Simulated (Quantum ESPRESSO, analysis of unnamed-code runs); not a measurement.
## Vibrations at O_i in Si (Fd-3m) from displaced atoms (Quantum ESPRESSO)

The cell holds 55 atoms: 54 Si and 1 O. Its edges and angles: a = 11.456 Å, b = 11.456 Å, c = 11.456 Å, α = 60.0°, β = 60.0°, γ = 60.0°. It derives from Si. Nearest the centre at fractional (0.375, 0.375, 0.375): O55 at 0.53 Å, Si28 at 1.56 Å, Si27 at 1.57 Å, Si45 at 2.95 Å, Si22 at 2.96 Å, Si29 at 3.04 Å, Si26 at 3.05 Å, Si33 at 3.12 Å.

| Property | Result |
| --- | --- |
| method | Quantum ESPRESSO plane-wave DFT, LDA, GBRV 1.5 LDA potentials; relaxation of all atoms of a defect supercell at fixed charge in a uniform background (and 2 further levels or steps) |
| program | Quantum ESPRESSO 7.5 and analysis of the unnamed code runs 0.2.0 |
| settings of one run | cutoff 612.256 eV, 119 bands, potential files O: o_lda_v1.2.uspp.F.UPF, Si: si_lda_v1.uspp.F.UPF, valence O: 6.0, Si: 4.0 e, potential kinds O: us, Si: us, LDA form PZ81 |
| cost | 31 runs, 33 min in all on 4 MPI ranks of Arm Neoverse V2, shared host (the runs of this entry) |
| notes | The program’s warnings: negative rho. Limits: harmonic modes at zero temperature, one cell at the zone centre, and LDA’s own bond lengths, which move frequencies by a few per cent; hydrogen in a bridge or a short hydrogen bond is strongly anharmonic, and modes on the outer displaced atoms depend on the cut. |
| atoms displaced | 5 |
| highest modes | 1034, 604, 485 (2 modes), 404 cm⁻¹ |
| highest mode lies on | O55, share 0.79 |

The highest mode lies at 1034 cm⁻¹, with a share of 0.79 on O55. In the relaxed cell the nearest neighbours of O55 are Si27 at 1.64 Å, Si28 at 1.64 Å and Si10 at 2.82 Å.

[Hosts, paths, dates, database ids (printed as entryN), source tags and the programs' standing remarks are cut or masked in the printed files.]
